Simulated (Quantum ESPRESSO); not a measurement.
# BaTiO3 (Pm-3m): zone-centre phonons, part 2 of 4

Aim: the zone-centre modes of BaTiO3 (Pm-3m).

Quantum ESPRESSO 7.5; DFT LDA, scalar-relativistic, plane waves, GBRV ultrasoft pseudopotentials.

So far. Step 2 (A probe with smearing): A gap of 1.7 eV opens on this mesh, so the crystal is taken as an insulator; the start stands at -8.1 GPa. Step 4 (Self-consistent run for the response): The cell stands at -0.14 GPa, close enough for phonons.

## Step 5: Linear response at Γ

At q = 0 one unit cell holds all displacements; symmetry groups them into irreducible representations that are solved one by one. The response to a field gives ε∞ and the Born charges, which polar modes need.

ph.in reads:

```
phonons
 &inputph
    prefix='x',
    outdir='./tmp',
    fildyn='g.dyn',
    tr2_ph=1.0d-18,
    epsil=.true.,
 /
0.000000000000 0.000000000000 0.000000000000
```

Command:

```
$ OMP_NUM_THREADS=1 mpirun -n 4 ph.x -nk 4 -in ph.in > ph.out
```

The log of the run:

```text
[banners, grids, parts of the stress and lines that vanish by symmetry left out]
[banner, memory and clock lines left out]
Program PHONON v.7.5

     ./tmp/x.save/

     IMPORTANT: XC functional enforced from input :
     Exchange-correlation= PZ
                           (   1   1   0   0   0   0   0)
     Any further DFT definition will be discarded
     Please, verify this is what you really want

     G-vector sticks info

     Check: negative core charge=   -0.000002

     negative rho (up, down):  8.885E-02 0.000E+00
     Reading collected, re-writing distributed wavefunctions in ./tmp/

     Number and degeneracy of irreps per q-point
       N         xq(1)         xq(2)         xq(3)   N irreps
       1   0.000000000   0.000000000   0.000000000       5
        3   3   3   3   3

     Calculation of q =    0.0000000   0.0000000   0.0000000

     phonons

     bravais-lattice index     =            0
     lattice parameter (alat)  =       7.4558  a.u.
     unit-cell volume          =     414.4541 (a.u.)^3
     number of atoms/cell      =            5
     number of atomic types    =            3
     kinetic-energy cut-off    =      55.0000  Ry
     charge density cut-off    =     440.0000  Ry
     convergence threshold     =      1.0E-18
     beta                      =       0.7000
     number of iterations used =            4
     Exchange-correlation= PZ
                           (   1   1   0   0   0   0   0)

     celldm(1)=    7.45576  celldm(2)=    0.00000  celldm(3)=    0.00000
     celldm(4)=    0.00000  celldm(5)=    0.00000  celldm(6)=    0.00000

     crystal axes: (cart. coord. in units of alat)
               a(1) = (  1.0000  0.0000  0.0000 )
               a(2) = (  0.0000  1.0000  0.0000 )
               a(3) = (  0.0000  0.0000  1.0000 )

     reciprocal axes: (cart. coord. in units 2 pi/alat)
               b(1) = (  1.0000  0.0000  0.0000 )
               b(2) = (  0.0000  1.0000  0.0000 )
               b(3) = (  0.0000  0.0000  1.0000 )

     Atoms inside the unit cell:

     Cartesian axes

     site n.  atom      mass           positions (alat units)
        1  Ba    137.3270   tau(    1) = (    0.50000    0.50000    0.50000  )
        2  Ti     47.8670   tau(    2) = (    0.00000    0.00000    0.00000  )
        3  O      15.9990   tau(    3) = (    0.50000    0.00000    0.00000  )
        4  O      15.9990   tau(    4) = (    0.00000    0.50000    0.00000  )
        5  O      15.9990   tau(    5) = (    0.00000    0.00000    0.50000  )

     Computing dynamical matrix for
                    q = (   0.0000000   0.0000000   0.0000000 )

     49 Sym.Ops. (with q -> -q+G )

     G cutoff =  619.5512  (  64493 G-vectors)     FFT grid: ( 50, 50, 50)
     G cutoff =  309.7756  (  22887 G-vectors)  smooth grid: ( 36, 36, 36)
     number of k points=    35
                       cart. coord. in units 2pi/alat
        k(    1) = (   0.0000000   0.0000000   0.0000000), wk =   0.0039062
        k(    2) = (   0.0000000   0.0000000   0.1250000), wk =   0.0234375
        k(    3) = (   0.0000000   0.0000000   0.2500000), wk =   0.0234375
        [... further k-points left out ...]

     PseudoPot. # 1 for Ba read from file:
     ./pseudo/Ba.upf
     Pseudo is Ultrasoft + core correction, Zval = 10.0

     PseudoPot. # 2 for Ti read from file:
     ./pseudo/Ti.upf
     Pseudo is Ultrasoft + core correction, Zval = 12.0

     PseudoPot. # 3 for O  read from file:
     ./pseudo/O.upf
     Pseudo is Ultrasoft + core correction, Zval =  6.0

     Mode symmetry, O_h (m-3m)  point group:

     Electric field:
     Dielectric constant
     Born effective charges as d Force / d E

     Atomic displacements:
     There are    5 irreducible representations

     Representation     1      3 modes -  To be done

     Representation     2      3 modes -  To be done

     Representation     3      3 modes -  To be done

     Representation     4      3 modes -  To be done

     Representation     5      3 modes -  To be done

     Alpha used in Ewald sum =   2.8000

     negative rho (up, down):  8.885E-02 0.000E+00

     Electric Fields Calculation

      iter #   1   av.it.:   7.6
      thresh= 1.000E-02 alpha_mix =  0.700 |ddv_scf|^2 =  2.778E-08

      [... iterations left out ...]
      iter #   8   av.it.:  13.7
      thresh= 4.549E-10 alpha_mix =  0.700 |ddv_scf|^2 =  4.083E-19

     End of electric fields calculation

          Dielectric constant in cartesian axis

          (       6.744714878       0.000000000       0.000000000 )
          (       0.000000000       6.744714878       0.000000000 )
          (       0.000000000       0.000000000       6.744714878 )

          Effective charges (d Force / dE) in cartesian axis without acoustic sum rule applied (asr)

           atom    1  Ba    Mean Z*:        2.78751
      Ex  (        2.78751        0.00000        0.00000 )
      Ey  (        0.00000        2.78751        0.00000 )
      Ez  (        0.00000        0.00000        2.78751 )
           atom    2  Ti    Mean Z*:        7.36031
      Ex  (        7.36031        0.00000        0.00000 )
      Ey  (        0.00000        7.36031        0.00000 )
      Ez  (        0.00000        0.00000        7.36031 )
           atom    3  O     Mean Z*:       -3.38229
      Ex  (       -5.79593        0.00000        0.00000 )
      Ey  (        0.00000       -2.17547        0.00000 )
      Ez  (        0.00000        0.00000       -2.17547 )
           atom    4  O     Mean Z*:       -3.38229
      Ex  (       -2.17547        0.00000        0.00000 )
      Ey  (        0.00000       -5.79593        0.00000 )
      Ez  (        0.00000        0.00000       -2.17547 )
           atom    5  O     Mean Z*:       -3.38229
      Ex  (       -2.17547        0.00000        0.00000 )
      Ey  (        0.00000       -2.17547        0.00000 )
      Ez  (        0.00000        0.00000       -5.79593 )

          Effective charges Sum: Mean:        0.00095
              0.00095        0.00000        0.00000
              0.00000        0.00095        0.00000
              0.00000        0.00000        0.00095

          Effective charges (d Force / dE) in cartesian axis with asr applied:
           atom    1  Ba    Mean Z*:        2.78732
      E*x (        2.78732        0.00000        0.00000 )
      E*y (        0.00000        2.78732        0.00000 )
      E*z (        0.00000        0.00000        2.78732 )
           atom    2  Ti    Mean Z*:        7.36012
      E*x (        7.36012        0.00000        0.00000 )
      E*y (        0.00000        7.36012        0.00000 )
      E*z (        0.00000        0.00000        7.36012 )
           atom    3  O     Mean Z*:       -3.38248
      E*x (       -5.79612        0.00000        0.00000 )
      E*y (        0.00000       -2.17566        0.00000 )
      E*z (        0.00000        0.00000       -2.17566 )
           atom    4  O     Mean Z*:       -3.38248
      E*x (       -2.17566        0.00000        0.00000 )
      E*y (        0.00000       -5.79612        0.00000 )
      E*z (        0.00000        0.00000       -2.17566 )
           atom    5  O     Mean Z*:       -3.38248
      E*x (       -2.17566        0.00000        0.00000 )
      E*y (        0.00000       -2.17566        0.00000 )
      E*z (        0.00000        0.00000       -5.79612 )

     Representation #   1 modes #   1   2   3

     Self-consistent Calculation

      iter #   1   av.it.:   7.3
      thresh= 1.000E-02 alpha_mix =  0.700 |ddv_scf|^2 =  4.494E-07

      [... iterations left out ...]
      iter #   8   av.it.:  14.7
      thresh= 4.026E-10 alpha_mix =  0.700 |ddv_scf|^2 =  3.399E-19

     End of self-consistent calculation

     Convergence has been achieved

     Representation #   2 modes #   4   5   6

     Self-consistent Calculation

      iter #   1   av.it.:   7.9
      thresh= 1.000E-02 alpha_mix =  0.700 |ddv_scf|^2 =  1.331E-06

      [... iterations left out ...]
      iter #   9   av.it.:  13.9
      thresh= 2.675E-10 alpha_mix =  0.700 |ddv_scf|^2 =  3.911E-20

     End of self-consistent calculation

     Convergence has been achieved

     Representation #   3 modes #   7   8   9

     Self-consistent Calculation

      iter #   1   av.it.:   6.2
      thresh= 1.000E-02 alpha_mix =  0.700 |ddv_scf|^2 =  1.965E-07

      [... iterations left out ...]
      iter #   9   av.it.:  13.7
      thresh= 1.137E-10 alpha_mix =  0.700 |ddv_scf|^2 =  2.290E-20

     End of self-consistent calculation

     Convergence has been achieved

     Representation #   4 modes #  10  11  12

     Self-consistent Calculation

      iter #   1   av.it.:   7.2
      thresh= 1.000E-02 alpha_mix =  0.700 |ddv_scf|^2 =  4.954E-07

      [... iterations left out ...]
      iter #   8   av.it.:  14.3
      thresh= 4.711E-10 alpha_mix =  0.700 |ddv_scf|^2 =  1.679E-19

     End of self-consistent calculation

     Convergence has been achieved

     Representation #   5 modes #  13  14  15

     Self-consistent Calculation

      iter #   1   av.it.:   7.2
      thresh= 1.000E-02 alpha_mix =  0.700 |ddv_scf|^2 =  1.784E-07

      [... iterations left out ...]
      iter #   7   av.it.:  15.4
      thresh= 1.209E-10 alpha_mix =  0.700 |ddv_scf|^2 =  8.677E-21

     End of self-consistent calculation

     Convergence has been achieved

     Number of q in the star =    1
     List of q in the star:
          1   0.000000000   0.000000000   0.000000000

          Dielectric constant in cartesian axis

          (       6.744714878       0.000000000       0.000000000 )
          (       0.000000000       6.744714878       0.000000000 )
          (       0.000000000       0.000000000       6.744714878 )

          Effective charges (d Force / dE) in cartesian axis without acoustic sum rule applied (asr)

           atom    1  Ba    Mean Z*:        2.78751
      Ex  (        2.78751        0.00000        0.00000 )
      Ey  (        0.00000        2.78751        0.00000 )
      Ez  (        0.00000        0.00000        2.78751 )
           atom    2  Ti    Mean Z*:        7.36031
      Ex  (        7.36031        0.00000        0.00000 )
      Ey  (        0.00000        7.36031        0.00000 )
      Ez  (        0.00000        0.00000        7.36031 )
           atom    3  O     Mean Z*:       -3.38229
      Ex  (       -5.79593        0.00000        0.00000 )
      Ey  (        0.00000       -2.17547        0.00000 )
      Ez  (        0.00000        0.00000       -2.17547 )
           atom    4  O     Mean Z*:       -3.38229
      Ex  (       -2.17547        0.00000        0.00000 )
      Ey  (        0.00000       -5.79593        0.00000 )
      Ez  (        0.00000        0.00000       -2.17547 )
           atom    5  O     Mean Z*:       -3.38229
      Ex  (       -2.17547        0.00000        0.00000 )
      Ey  (        0.00000       -2.17547        0.00000 )
      Ez  (        0.00000        0.00000       -5.79593 )

          Effective charges Sum: Mean:        0.00095
              0.00095        0.00000        0.00000
              0.00000        0.00095        0.00000
              0.00000        0.00000        0.00095

          Effective charges (d Force / dE) in cartesian axis with asr applied:
           atom    1  Ba    Mean Z*:        2.78732
      E*x (        2.78732        0.00000        0.00000 )
      E*y (        0.00000        2.78732        0.00000 )
      E*z (        0.00000        0.00000        2.78732 )
           atom    2  Ti    Mean Z*:        7.36012
      E*x (        7.36012        0.00000        0.00000 )
      E*y (        0.00000        7.36012        0.00000 )
      E*z (        0.00000        0.00000        7.36012 )
           atom    3  O     Mean Z*:       -3.38248
      E*x (       -5.79612        0.00000        0.00000 )
      E*y (        0.00000       -2.17566        0.00000 )
      E*z (        0.00000        0.00000       -2.17566 )
           atom    4  O     Mean Z*:       -3.38248
      E*x (       -2.17566        0.00000        0.00000 )
      E*y (        0.00000       -5.79612        0.00000 )
      E*z (        0.00000        0.00000       -2.17566 )
           atom    5  O     Mean Z*:       -3.38248
      E*x (       -2.17566        0.00000        0.00000 )
      E*y (        0.00000       -2.17566        0.00000 )
      E*z (        0.00000        0.00000       -5.79612 )

     Diagonalizing the dynamical matrix

     q = (    0.000000000   0.000000000   0.000000000 )

 **************************************************************************
     freq (    1) =      -4.708695 [THz] =    -157.065172 [cm-1]
     freq (    2) =      -4.708695 [THz] =    -157.065172 [cm-1]
     freq (    3) =      -4.708695 [THz] =    -157.065172 [cm-1]
     freq (    4) =      -0.231653 [THz] =      -7.727096 [cm-1]
     freq (    5) =      -0.231653 [THz] =      -7.727096 [cm-1]
     freq (    6) =      -0.231653 [THz] =      -7.727096 [cm-1]
     freq (    7) =       5.521202 [THz] =     184.167468 [cm-1]
     freq (    8) =       5.521202 [THz] =     184.167468 [cm-1]
     freq (    9) =       5.521202 [THz] =     184.167468 [cm-1]
     freq (   10) =       8.669513 [THz] =     289.183823 [cm-1]
     freq (   11) =       8.669513 [THz] =     289.183823 [cm-1]
     freq (   12) =       8.669513 [THz] =     289.183823 [cm-1]
     freq (   13) =      14.318333 [THz] =     477.608185 [cm-1]
     freq (   14) =      14.318333 [THz] =     477.608185 [cm-1]
     freq (   15) =      14.318333 [THz] =     477.608185 [cm-1]
 **************************************************************************

     Mode symmetry, O_h (m-3m)  point group:

     freq (   1-   3) =       -157.1  [cm-1]   --> T_1u G_15  G_4- I
     freq (   4-   6) =         -7.7  [cm-1]   --> T_1u G_15  G_4- I
     freq (   7-   9) =        184.2  [cm-1]   --> T_1u G_15  G_4- I
     freq (  10-  12) =        289.2  [cm-1]   --> T_2u G_25  G_5-
     freq (  13-  15) =        477.6  [cm-1]   --> T_1u G_15  G_4- I
```

Elapsed: 14 min, on 4 MPI ranks of Arm Neoverse V1, shared host; 54 min of CPU time.

Numbers from this step:

```yaml
miss_of_the_charge_sum_rule: 9.50e-4 e
largest_acoustic_frequency_at_the_zone_centre_before_the_sum_rule: -7.73 cm⁻¹
highest_optical_zone_centre_mode_no_lo_to_term: 477.6 cm⁻¹
lowest_optical_zone_centre_mode: -157.1 cm⁻¹
mean_high_frequency_dielectric_constant: 6.745
largest_born_charge_in_size_third_of_the_trace: 7.360 e
```

Born charge (rows field, columns displacement), before the sum rule (e), principal values of the symmetric part by kind of site:

```
atom  atoms with these values    low  middle   high   mean
 Ba1                        1   2.79    2.79   2.79   2.79
 Ti2                        1   7.36    7.36   7.36   7.36
  O3                        3  -5.80   -2.18  -2.18  -3.38
```

In full for Ba1:

```
2.79 0.00 0.00
0.00 2.79 0.00
0.00 0.00 2.79
```

High-frequency dielectric tensor:

```
6.74 0.00 0.00
0.00 6.74 0.00
0.00 0.00 6.74
```

The acoustic modes at Γ come out as far as 7.7 cm⁻¹ from zero, where they should vanish, a small numerical error; the Born charges miss their sum rule by 9.5e-4 e, which is good. The lowest optical mode is imaginary, 157i cm⁻¹, an instability at this level and on this k mesh.

## Step 6: Zone-centre analysis

A rigid shift of the crystal must cost nothing, but grids and finite bases break this; the acoustic sum rule is imposed before the matrix is diagonalised again. With Born charges the intensities follow; a static dielectric tensor has no meaning with imaginary modes.

dynmat.in reads:

```
 &input
    fildyn='g.dyn',
    asr='simple',
    fileig='dynmat.eig',
    lperm=.true.,
 /
```

Command:

```
$ dynmat.x -in dynmat.in > dynmat.out
```

The log of the run:

```text
[banner, memory and clock lines left out]
Program DYNMAT v.7.5

     Reading Dynamical Matrix from file g.dyn
     ...Force constants read
     ...epsilon and Z* read
     A direction for q was not specified:TO-LO splitting will be absent

     Polarizability (A^3 units)
     multiply by 0.343064 for Clausius-Mossotti correction
        28.076207    0.000000    0.000000
         0.000000   28.076207    0.000000
         0.000000    0.000000   28.076207

     IR activities are in (D/A)^2/amu units

# mode   [cm-1]    [THz]      IR
    1   -156.72   -4.6985   83.6678
    2   -156.72   -4.6985   83.6678
    3   -156.72   -4.6985   83.6678
    4     -0.00   -0.0000    0.0000
    5     -0.00   -0.0000    0.0000
    6      0.00    0.0000    0.0000
    7    184.36    5.5270    2.4752
    8    184.36    5.5270    2.4752
    9    184.36    5.5270    2.4752
   10    289.34    8.6741    0.0000
   11    289.34    8.6741    0.0000
   12    289.34    8.6741    0.0000
   13    477.72   14.3218    3.3688
   14    477.72   14.3218    3.3688
   15    477.72   14.3218    3.3688

Electronic dielectric permittivity tensor (relative, adimensional)
         6.744715    0.000000    0.000000
         0.000000    6.744715    0.000000
         0.000000    0.000000    6.744715

 ... with zone-center polar mode contributions
         9.786313   -0.000000    0.000000
        -0.000000    9.786313    0.000000
         0.000000    0.000000    9.786313

[end of the log left out, with the tail of the file of modes that dynmat.x writes under the same name]
```

It took 0.46 s on 1 thread.

Numbers from this step:

```
highest optical zone-centre mode (no LO-TO term) : 477.7 cm⁻¹
lowest optical zone-centre mode                  : -156.7 cm⁻¹
```

Unit eigenvectors of the mass-weighted matrix after the sum rule; no LO-TO term. The modes at Γ (shares of kinetic energy by element, %) (negative means imaginary):

```
mode  frequency (cm⁻¹)  Ba %  Ti %  O %
   1            -156.7     0    47   53
   2            -156.7     0    47   53
   3            -156.7     0    47   53
   4               0.0    59    21   21
   5               0.0    59    21   21
   6               0.0    59    21   21
   7             184.4    41    31   28
   8             184.4    41    31   28
   9             184.4    41    31   28
  10             289.3     0     0  100
  11             289.3     0     0  100
  12             289.3     0     0  100
  13             477.7     0     2   98
  14             477.7     0     2   98
  15             477.7     0     2   98
```

Displacements in mode 3 (-156.7 cm⁻¹), the largest set to 1:
```
Ba1  0.00  0.00  0.01
Ti2 -0.01  0.01  0.70
O3   0.01 -0.01 -0.58
O4   0.01 -0.01 -0.58
O5   0.01 -0.01 -1.00
```

Displacements in mode 14 (477.7 cm⁻¹), the largest set to 1:
```
Ba1  0.00  0.00  0.00
Ti2  0.00  0.00  0.12
O3   0.00  0.00 -0.66
O4   0.00  0.00 -0.66
O5   0.00  0.00  1.00
```

Degenerate modes summed, no LO-TO term; imaginary modes left out. Infrared lines, with heights relative to the strongest:

```
position (cm⁻¹)  lines merged  IR intensity, relative
            184             3                      73
            289             3                     0.0
            478             3                     100
```

The rule also moves an optical mode by 0.3 cm⁻¹.

## Step 7: The LO-TO splitting (1 0 0)

A longitudinal polar mode sets up a macroscopic field that stiffens it; the term hangs on the direction from which q goes to zero.

dynmat.in reads:

```
 &input
    fildyn='g.dyn',
    asr='simple',
    fileig='dynmat.eig',
    q(1)=1.0,
    q(2)=0.0,
    q(3)=0.0,
 /
```

Command:

```
$ dynmat.x -in dynmat.in > dynmat.out
```

The log of the run:

```text
[banner, memory and clock lines left out]
Program DYNMAT v.7.5

     Reading Dynamical Matrix from file g.dyn
     ...Force constants read
     ...epsilon and Z* read

     Polarizability (A^3 units)
     multiply by 0.343064 for Clausius-Mossotti correction
        28.076207    0.000000    0.000000
         0.000000   28.076207    0.000000
         0.000000    0.000000   28.076207

     IR activities are in (D/A)^2/amu units

# mode   [cm-1]    [THz]      IR
    1   -156.72   -4.6985   83.6678
    2   -156.72   -4.6985   83.6678
    3     -0.00   -0.0000    0.0000
    4      0.00    0.0000    0.0000
    5      0.00    0.0000    0.0000
    6    178.99    5.3658    0.0559
    7    184.36    5.5270    2.4752
    8    184.36    5.5270    2.4752
    9    289.34    8.6741    0.0000
   10    289.34    8.6741    0.0000
   11    289.34    8.6741    0.0000
   12    457.45   13.7141    3.4333
   13    477.72   14.3218    3.3688
   14    477.72   14.3218    3.3688
   15    676.19   20.2716   86.0226

[end of the log left out, with the tail of the file of modes that dynmat.x writes under the same name]
```

Elapsed: 0.44 s, on 1 thread.

Read from the output:

```yaml
highest_mode_moved_by_the_lo_to_term: 676.2 cm⁻¹
```

Zone-centre frequencies as printed; negative means imaginary. Modes:

```
mode  frequency (cm⁻¹)
   1            -156.7
   2            -156.7
   3                 0
   4                 0
   5                 0
   6               179
   7             184.4
   8             184.4
   9             289.3
  10             289.3
  11             289.3
  12             457.4
  13             477.7
  14             477.7
  15             676.2
```

The field moves 3 modes; the highest of them now lies at 676 cm⁻¹, where the highest that moved away lay at 478.

(Continued in part 3 of 4.)

[Host names and launcher messages were left out of these logs when they were recorded.]

[Logs are printed without paths, hosts, clocks, repeated set-up lines and the standing remarks that a program may print on its own settings, such as how far it seeks lower states.]

[Hosts, paths, dates, database ids (printed as entryN), source tags and the programs' standing remarks are cut or masked in the printed files.]
